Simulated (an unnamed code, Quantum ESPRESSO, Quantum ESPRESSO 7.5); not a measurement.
## Band edges of In2S2, 1 layer under strain

Wanted: deformation of the bands of In2S2, 1 layer, driven from Python.

Main program and level: Quantum ESPRESSO 7.5; plane-wave DFT, PBE, GBRV ultrasoft pseudopotentials (geometry by the unnamed code with PAW datasets; geometry under PBE).

### 1. The structure

The cell holds 4 atoms: 2 S and 2 In. Its edges and angles: a = 3.900 Å, b = 3.900 Å, c = 20.013 Å, α = 90.0°, β = 90.0°, γ = 120.0°. It derives from In2S2. Vacuum lies along c.

### 2. Geometry from the unnamed code

A relaxation in the unnamed code fixes the structure of this slab for the runs on it.

Contents of input.yaml:

```yaml
crystal:
  lattice:
    - [3.9, 0.0, 0.0]
    - [-1.95, 3.3774990748, 0.0]
    - [0.0, 0.0, 20.0125560982]
  atoms:
    - { symbol: S, position: [0.3333333333, 0.6666666667, 0.3747647209] }
    - { symbol: In, position: [0.0, 0.0, 0.4290445462] }
    - { symbol: In, position: [0.0, 0.0, 0.5709554538] }
    - { symbol: S, position: [0.3333333333, 0.6666666667, 0.6252352791] }
kpoints:
  mp_grid: { grid: [12, 12, 1] }
hamiltonian:
  xc: pbe
scf:
  occupations: { method: fermi_dirac, width: 0.05 }
  convergence: { dr2_threshold: 1.0e-08 }
efield:
  axis: 3
  dipole_correction: true
  ramp_position: 0.97
  ramp_width: 0.04
relax:
  f_tol: 0.01
  cell: { fix: [c, alpha, beta] }
output:
  write_potential: true
  write_density: true
  volumetric_format: npy
```

Command:

```console
> dft run input.yaml --threads 2 --pin off --max-ram 4096MiB --backend cpu --events-out ev --progress --plain --runs-dir out
```

Numbers of over 12 decimals in the logs are rounded to 6 here.

The program printed:

```text
Warning: relax.cell: scf.convergence.dr2_threshold = 1e-8 eV is looser than the 4e-10 eV advised for a relaxation that steers and ends on the stress (1e-10 eV for each atom of the cell: 4). What an SCF threshold leaves in a stress goes as its square root, and in the free energy as the threshold itself, and one threshold admits the most on a small cell: [figures from the program's tests cut] Set scf.convergence.dr2_threshold to 4e-10 eV or tighter. The threshold is an SCF's pass mark: one that does not reach it within its budget of iterations ends unconverged, or closes short of it on a stop that the run arms, and scf.convergence.dr2_threshold's page says what that costs each kind of run
Engine: dft, aarch64-unknown-linux-gnu
Pseudopotentials: kind: paw
Pseudopotential: S, paw, valence charge 6, recommended cutoff 420 eV (normal), S.paw
Pseudopotential: In, paw, valence charge 13, recommended cutoff 420 eV (normal), In.paw
Functional definition: PBE
  parameter kappa = 0.804
  parameter beta = 0.066725
  exchange = pbe_x(kappa = kappa, mu = beta*pi^2/3)
  correlation = pbe_c(beta = beta)
Crystal: 4 atoms, lattice volume = 263.610 Å³
Basis set: ecut = 420 eV, 5215 PW (Γ), exchange–correlation on 54×54×270 points (8 copies of the dense FFT grid, shifted against one another)
Bands: 23, of which v1, the nominal top of the filled ones, is band 19 counted from 1 (18 counted from 0)
Symmetry: 6 space group operations
k-points: 19 of 144 (time reversal used)
Non-local potential: S, projectors of the file, l = 0: 2, l = 1: 2, l = 2: 2
Non-local potential: In, projectors of the file, l = 0: 2, l = 1: 2, l = 2: 2, l = 3: 2
PAW form: soft (Blöchl's): semilocal exchange-correlation on the pseudo side does not see the compensation charge
PAW one-centre angular grid: S, 110 points (default); XC on 64 Gauss nodes
PAW one-centre angular grid: In, 590 points (default); XC on 64 Gauss nodes
Initial density: superposition of atomic densities (neutral atoms: chi_scale 0, normalization atom), corrected by the library's trained network
Initial wavefunctions: pseudopotential atomic-orbital guess
Functional: x = pbe(κ = 0.804, μ = 0.219515), c = pbe(β = 0.066725)
SCF iter   1: F=—  HF=-13001.871349 eV  |F-HF|=—  |Δ(HF+E_count)|=         —  Δρ=1.32e-3  dr2=8.82e-3  ethr=1.77e-3  p=0.000 e·Å  D=1.94e-4 V/Å  ΔV_dip=-0.00 eV  dr2_dipole=5.29e-7  V_vac-E_F(+/−)=5.12/5.12 eV  ⟨swp⟩=8.1  Hψ=2539  notcnv=0
efield: sawtooth ramp at fractional position 0.9700 (set: `efield.ramp_position`, or a place that a band, a saddle search or an elastic batch's reference lends), width 0.0400; the density the first Hamiltonian is built on has a dipole p = 0.000 e·Å; the dipole correction subtracts the counter field D = 1.94e-4 V/Å, which shifts the + side's vacuum level by -0.00 eV against the − side's; the planar-averaged density in the ramp window peaks in size at 1.7e-5 e/Å³
preconditioner: auto → Resta (q_TF=auto, 1.976 Å⁻¹)  ε∞=2.1  [insulator: Δε(μ)=1.500 eV  Ē_g=13.478 eV  σ=0.050 eV  W_gap=1.00  n_scr=42 (ndim 8)  ℏωp=14.1 eV  f_vac=0.584  D(μ)=0.00/eV (n_scr^D=0)  ε∞_Penn≈2.1  vacuum switching on, ρ_ref=1.3e-2 e/Å³]
SCF iter   2: F=—  HF=-13001.870450 eV  |F-HF|=—  |Δ(HF+E_count)|=   8.99e-4  Δρ=4.10e-4  dr2=1.21e-3  ethr=2.32e-5  p=-0.000 e·Å  D=-6.86e-5 V/Å  ΔV_dip=0.00 eV  dr2_dipole=9.84e-7  V_vac-E_F(+/−)=5.18/5.17 eV  ⟨swp⟩=2.0  Hψ=823  notcnv=0
SCF iter   3: F=—  HF=-13001.870743 eV  |F-HF|=—  |Δ(HF+E_count)|=   2.93e-4  Δρ=2.43e-4  dr2=2.06e-4  ethr=3.19e-6  p=0.000 e·Å  D=1.83e-4 V/Å  ΔV_dip=-0.00 eV  dr2_dipole=1.59e-6  V_vac-E_F(+/−)=5.22/5.22 eV  ⟨swp⟩=2.9  Hψ=785  notcnv=0
SCF iter   4: F=—  HF=-13001.871097 eV  |F-HF|=—  |Δ(HF+E_count)|=   3.54e-4  Δρ=1.01e-4  dr2=6.48e-5  ethr=5.43e-7  p=-0.001 e·Å  D=-3.97e-4 V/Å  ΔV_dip=0.01 eV  dr2_dipole=1.07e-5  V_vac-E_F(+/−)=5.25/5.24 eV  ⟨swp⟩=2.0  Hψ=544  notcnv=0
SCF iter   5: F=—  HF=-13001.871130 eV  |F-HF|=—  |Δ(HF+E_count)|=   3.35e-5  Δρ=5.57e-5  dr2=5.50e-5  ethr=1.71e-7  p=0.001 e·Å  D=5.72e-4 V/Å  ΔV_dip=-0.01 eV  dr2_dipole=2.11e-5  V_vac-E_F(+/−)=5.25/5.26 eV  ⟨swp⟩=2.4  Hψ=594  notcnv=0
SCF iter   6: F=—  HF=-13001.871126 eV  |F-HF|=—  |Δ(HF+E_count)|=   4.17e-6  Δρ=1.83e-5  dr2=1.46e-6  ethr=1.45e-7  p=0.000 e·Å  D=6.60e-5 V/Å  ΔV_dip=-0.00 eV  dr2_dipole=3.01e-7  V_vac-E_F(+/−)=5.26/5.26 eV  ⟨swp⟩=1.8  Hψ=461  notcnv=0
SCF iter   7: F=—  HF=-13001.871169 eV  |F-HF|=—  |Δ(HF+E_count)|=   4.27e-5  Δρ=3.79e-6  dr2=4.21e-8  ethr=3.85e-9  p=0.000 e·Å  D=4.24e-6 V/Å  ΔV_dip=-0.00 eV  dr2_dipole=2.88e-9  V_vac-E_F(+/−)=5.26/5.26 eV  ⟨swp⟩=2.4  Hψ=689  notcnv=0
SCF iter   8: F=-13001.871169 eV  HF=-13001.871169 eV  |F-HF|=2.31e-9  |Δ(HF+E_count)|=   1.48e-7  Δρ=6.44e-7  dr2=1.23e-9  ethr=2.63e-11  p=0.000 e·Å  D=1.08e-6 V/Å  ΔV_dip=-0.00 eV  dr2_dipole=1.27e-11  V_vac-E_F(+/−)=5.26/5.26 eV  ⟨swp⟩=9.2  Hψ=3220  notcnv=0
SCF 1 converged in 8 iterations: F = -13001.871169 eV  dr2 = 1.23e-9
  greatest PAW one-centre occupation: 0.982 electrons in one spin orbital (limit 2), on the In atom at site 2 (counted from 0), in its partial waves of l = 2
relax step   1: F+E_penalty+E_count = -13001.87116914 eV  Δ(F+E_penalty+E_count) = +0.000e0 eV  max|allowed force component| = 7.238e-1 eV/Å  Δτ_max = 0.0000 Å  P = +1.132 GPa  Ω = 263.610 Å³  fix = [c, alpha, beta]  reactions: c +0.862 GPa  (8 SCF iters, accepted)
Crystal: 4 atoms, lattice volume = 263.970 Å³
Initial density: handed on by an earlier stage of this run
Initial wavefunctions: those handed on with the density
iter 1 solved again at ethr=1.90e-4 eV; its pass at ethr=3.10e-3 eV (dr2=7.20e-2 eV) is discarded
SCF iter   1: F=—  HF=-13001.946711 eV  |F-HF|=—  |Δ(HF+E_count)|=         —  Δρ=2.96e-3  dr2=6.93e-2  ethr=1.90e-4  p=0.000 e·Å  D=1.05e-6 V/Å  ΔV_dip=-0.00 eV  dr2_dipole=1.22e-11  V_vac-E_F(+/−)=5.34/5.34 eV  ⟨swp⟩=1.0  Hψ=2648  notcnv=0
efield: sawtooth ramp at fractional position 0.9700 (set: `efield.ramp_position`, or a place that a band, a saddle search or an elastic batch's reference lends), width 0.0400; the density the first Hamiltonian is built on has a dipole p = 0.000 e·Å; the dipole correction subtracts the counter field D = 1.05e-6 V/Å, which shifts the + side's vacuum level by -0.00 eV against the − side's; the planar-averaged density in the ramp window peaks in size at 1.6e-7 e/Å³
[...]
SCF iter   5: F=—  HF=-13001.943321 eV  |F-HF|=—  |Δ(HF+E_count)|=   3.71e-5  Δρ=8.98e-6  dr2=2.26e-7  ethr=1.86e-8  p=0.000 e·Å  D=1.65e-5 V/Å  ΔV_dip=-0.00 eV  dr2_dipole=2.10e-8  V_vac-E_F(+/−)=5.44/5.44 eV  ⟨swp⟩=2.6  Hψ=753  notcnv=0
SCF iter   6: F=—  HF=-13001.943321 eV  |F-HF|=—  |Δ(HF+E_count)|=   1.74e-7  Δρ=4.92e-6  dr2=5.28e-7  ethr=5.94e-10  p=-0.000 e·Å  D=-5.47e-5 V/Å  ΔV_dip=0.00 eV  dr2_dipole=2.25e-7  V_vac-E_F(+/−)=5.44/5.44 eV  ⟨swp⟩=2.2  Hψ=729  notcnv=0
SCF iter   7: F=—  HF=-13001.943321 eV  |F-HF|=—  |Δ(HF+E_count)|=   6.35e-8  Δρ=1.78e-6  dr2=4.83e-8  ethr=5.94e-10  p=0.000 e·Å  D=1.63e-5 V/Å  ΔV_dip=-0.00 eV  dr2_dipole=1.92e-8  V_vac-E_F(+/−)=5.44/5.44 eV  ⟨swp⟩=2.0  Hψ=512  notcnv=0
SCF iter   8: F=-13001.943321 eV  HF=-13001.943321 eV  |F-HF|=1.38e-9  |Δ(HF+E_count)|=   1.41e-9  Δρ=4.45e-7  dr2=1.63e-9  ethr=2.63e-11  p=0.000 e·Å  D=2.62e-6 V/Å  ΔV_dip=-0.00 eV  dr2_dipole=5.22e-10  V_vac-E_F(+/−)=5.44/5.44 eV  ⟨swp⟩=8.4  Hψ=2974  notcnv=0
SCF 3 converged in 8 iterations: F = -13001.943321 eV  dr2 = 1.63e-9
  greatest PAW one-centre occupation: 0.982 electrons in one spin orbital (limit 2), on the In atom at site 1 (counted from 0), in its partial waves of l = 2
relax step   3: F+E_penalty+E_count = -13001.94332080 eV  Δ(F+E_penalty+E_count) = -1.341e-2 eV  max|allowed force component| = 8.754e-2 eV/Å  Δτ_max = 0.0265 Å  P = -0.045 GPa  Ω = 266.316 Å³  energy of the carried Pulay correction = -2.216e-4 eV  fix = [c, alpha, beta]  reactions: c -0.173 GPa  (8 SCF iters, accepted)
[...]
relax step   4: F+E_penalty+E_count = -13001.94430297 eV  Δ(F+E_penalty+E_count) = -9.822e-4 eV  max|allowed force component| = 9.444e-3 eV/Å  Δτ_max = 0.0150 Å  P = +0.021 GPa  Ω = 266.608 Å³  energy of the carried Pulay correction = -2.453e-4 eV  fix = [c, alpha, beta]  reactions: c +0.036 GPa  (7 SCF iters, accepted)
Initial wavefunctions: pseudopotential atomic-orbital guess (no wavefunctions were taken with the density)
iter 1 solved again at ethr=5.92e-8 eV; its pass at ethr=3.10e-3 eV (dr2=2.25e-5 eV) is discarded
SCF iter   1: F=—  HF=-13001.944497 eV  |F-HF|=—  |Δ(HF+E_count)|=         —  Δρ=1.22e-5  dr2=7.23e-8  ethr=5.92e-8  p=-0.000 e·Å  D=-1.41e-6 V/Å  ΔV_dip=0.00 eV  dr2_dipole=3.89e-11  V_vac-E_F(+/−)=5.44/5.44 eV  ⟨swp⟩=4.2  Hψ=4102  notcnv=0
efield: sawtooth ramp at fractional position 0.9700 (set: `efield.ramp_position`, or a place that a band, a saddle search or an elastic batch's reference lends), width 0.0400; the density the first Hamiltonian is built on has a dipole p = -0.000 e·Å; the dipole correction subtracts the counter field D = -1.41e-6 V/Å, which shifts the + side's vacuum level by +0.00 eV against the − side's; the planar-averaged density in the ramp window peaks in size at 1.8e-7 e/Å³
preconditioner: auto → Resta (q_TF=auto, 1.972 Å⁻¹)  ε∞=2.1  [insulator: Δε(μ)=1.651 eV  Ē_g=13.290 eV  σ=0.050 eV  W_gap=1.00  n_scr=42 (ndim 8)  ℏωp=14.0 eV  f_vac=0.578  D(μ)=0.00/eV (n_scr^D=0)  ε∞_Penn≈2.1  vacuum switching on, ρ_ref=1.3e-2 e/Å³]
SCF iter   2: F=—  HF=-13001.944547 eV  |F-HF|=—  |Δ(HF+E_count)|=   5.03e-5  Δρ=5.69e-6  dr2=1.57e-8  ethr=1.90e-10  p=0.000 e·Å  D=4.07e-7 V/Å  ΔV_dip=-0.00 eV  dr2_dipole=7.65e-11  V_vac-E_F(+/−)=5.44/5.44 eV  ⟨swp⟩=2.4  Hψ=842  notcnv=0
SCF iter   3: F=-13001.944552 eV  HF=-13001.944552 eV  |F-HF|=4.91e-7  |Δ(HF+E_count)|=   4.24e-6  Δρ=1.39e-6  dr2=5.23e-9  ethr=2.63e-11  p=-0.000 e·Å  D=-4.43e-6 V/Å  ΔV_dip=0.00 eV  dr2_dipole=1.10e-9  V_vac-E_F(+/−)=5.44/5.44 eV  ⟨swp⟩=11.9  Hψ=3586  notcnv=0
SCF 5 converged in 3 iterations: F = -13001.944552 eV  dr2 = 5.23e-9
relax step   5: F+E_penalty+E_count = -13001.94455208 eV  Δ(F+E_penalty+E_count) = -2.491e-4 eV  max|allowed force component| = 9.404e-3 eV/Å  Δτ_max = 0.0000 Å  P = +0.020 GPa  Ω = 266.608 Å³  fix = [c, alpha, beta]  reactions: c +0.035 GPa  stress off target by 1.32e-2 GPa on what of the cell is left free  SCF on the basis re-selected at this cell (its energy is not comparable with the rows above)  (3 SCF iters)
basis re-selected at this cell: Δ(F+E_penalty+E_count) = -2.491e-4 eV, ΔP = -0.001 GPa vs the last step (what re-selecting the basis moved, of the pressure what is left beyond the Pulay correction that the steps carried, after the strain that the cell walked since its last selection, with what the two solves' SCF thresholds leave and, on support functions, any second-order correction that the steps lacked; it is no m [...]
WARN: The output density's exchange-correlation potential varies sharply where the density is thin. Do not read a vacuum level from v_tot or v_xc, or from such a field of the output density. On a cell that repeats whose density bears no net charge and no dipole along the vacuum's axis use v_es (v_loc + v_h of the components); under efield.dipole_correction with no amplitude use v_es + v_field, which holds any externa [...]
SCF converged after 3 iterations
Free energy (F): -13001.944552 eV
Harris-Foulkes:  -13001.944552 eV  (|F-HF|=4.91e-7)
Internal energy: -13001.944552 eV  (E = F + TS)
E sigma→0 (E₀):  -13001.944552 eV
Fermi energy:    -0.636327 eV
Dipole field:    D = 0.000034 V/Å  (p = 0.000050 e·Å, saw-weighted, corrected)
Work function:   Φ+ = 5.4379 eV   Φ− = 5.4386 eV
Levels:          The Fermi level and band energies are counted from a zero that moves with the ramp; work functions are not
--- Per-component energies (eV) ---
  E_band       = -413.118077
  E_kinetic    = 696.853270
  E_local      = -17313.281401  (includes V_loc(G=0)·N_el)
  E_nonlocal   = 792.244267
  E_hartree    = 8200.347062
  E_xc         = -622.957427
  E_vxc        = -370.964466  (∫ρ·V_xc dr)
  E_paw        = -9511.778768  (= ΣΔE_a)
  E_vpaw       = -618.666889  (= ΣTr[D̂ρ^β])
  E_aug_tail   = 0.000055  (compensation charges beyond the density's cutoff)
  E_efield     = 0.000000  (sawtooth field / dipole correction)
  E_vefield    = -0.000260  (∫n·V_field dr)
  E_ewald      = 4756.628388
  E_smearing   = -0.000000  (= −TS)
  E_closure    = 0.000000  (closes the sum)
  Σ components = -13001.944552   (vs F -13001.944552, Δ=0.00e0)
--- Forces (eV/Å), atoms counted from 1 ---
  atom   1  S      0.00000000     0.00000000    -0.00940548
  atom   2  In     0.00000000    -0.00000000    -0.00333745
  atom   3  In     0.00000000    -0.00000000     0.00340270
  atom   4  S      0.00000000     0.00000000     0.00933498
  max |Σ_I F_I| component: 5.25e-6 eV/Å
--- Stress (GPa, compression-positive) ---
        0.013216       0.000000       0.000000
       -0.000000       0.013216      -0.000000
        0.000000      -0.000000       0.034749
  P = ⅓ Tr σ = 0.0204 GPa (0.204 kbar)
--- Band table (eV; the first three rows and the last of 19) ---
  k-point 0: bands = [... 15 lower, -2.3813, -2.3205, -2.3205, -1.6285, 0.1068, 1.5412, 3.8894, 3.8894]
  k-point 1: bands = [... 15 lower, -2.6494, -2.4582, -2.3890, -1.5801, 0.4229, 1.8653, 3.4754, 3.9569]
  k-point 2: bands = [... 15 lower, -3.1749, -2.6567, -2.5669, -1.5442, 0.9611, 2.2270, 3.0464, 4.0427]
  k-point 18: bands = [... 15 lower, -4.5078, -3.3325, -2.9330, -2.4411, 1.2056, 1.8463, 2.7071, 3.7715]
--- Relaxed structure (4 steps of the walk, 4 accepted, 1 SCFs on fresh bases) ---
  F+E_penalty+E_count = -13001.94455208 eV   max|allowed force component| = 9.404e-3 eV/Å   (the final SCF, on the basis selected at the relaxed cell)
  cell:  # Å, volume = 266.6084 Å³
    - [3.922115, 0.0, 0]
    - [-1.961057, 3.396651, 0]
    - [0, 0, 20.0125560982]
  atoms:
    - { symbol: S, position: [0.333333, 0.666667, 0.370746] }
    - { symbol: In, position: [0, -3.700743415524895e-17, 0.429438] }
    - { symbol: In, position: [0, -3.700743415524895e-17, 0.570562] }
    - { symbol: S, position: [0.333333, 0.666667, 0.629254] }
```

Run time: 26 s. Hardware: 2 threads of Arm Neoverse V1, shared host; peak memory 0.48 GiB.

Relaxation path:

```
step  energy less that of the first step (eV)  largest force component (eV/Å)  pressure (GPa)  volume (Å³)
   1                                   0.0000                          0.7238            1.13       263.61
   2                                  -0.0587                          0.3957           -0.19       263.97
   3                                  -0.0722                          0.0875           -0.05       266.32
   4                                  -0.0731                          0.0094            0.02       266.61
  5*                                  -0.0734                          0.0094            0.02       266.61
```

Relaxation steps marked * repeat the geometry before them on a plane-wave basis chosen anew for their cell, so energy and pressure can jump there.

Forces are held to the 6 operations that the run works with; a distortion that breaks them can't arise in this run.

```
cell as run  before  after  change
      a (Å)   3.900  3.922  +0.6 %
      b (Å)   3.900  3.922  +0.6 %
```

The atoms that moved most (Å, along periodic axes as changes of fractional coordinates times the final cell, across vacuum about the mean position):

```
atom     dx     dy      dz  length
  S4  0.000  0.000   0.080   0.080
  S1  0.000  0.000  -0.080   0.080
 In3  0.000  0.000  -0.008   0.008
 In2  0.000  0.000   0.008   0.008
```

The relaxed structure:

```xyz
4
Lattice="3.9221 0.0000 0.0000 -1.9611 3.3967 0.0000 0.0000 0.0000 20.0126" Properties=species:S:1:pos:R:3
S     0.0000    2.2644    7.4196
In    0.0000    0.0000    8.5942
In    0.0000    0.0000   11.4184
S     0.0000    2.2644   12.5930
```

Numbers from this step:

- free energy: -13001.9446 eV
- Fermi energy: -0.6363 eV
- gap by band count: 1.651 eV
- symmetry operations: 6
- dipole along the normal: 5.03e-5 e·Å
- vacuum level at the upper face over a Fermi level inside the gap: 5.438 eV
- vacuum level at the lower face over a Fermi level inside the gap: 5.439 eV

[end of part 1 of 2]

[Logs are printed without paths, hosts, clocks, repeated set-up lines and the standing remarks that a program may print on its own settings, such as how far it seeks lower states.]

[Hosts, paths, dates, database ids (printed as entryN), source tags and the programs' standing remarks are cut or masked in the printed files.]

[Maps of the electrostatic potential energy from the unnamed code leave out the sawtooth potential of an applied field or a dipole correction, so their vacuum need not be flat; planar profiles and work functions include it.]
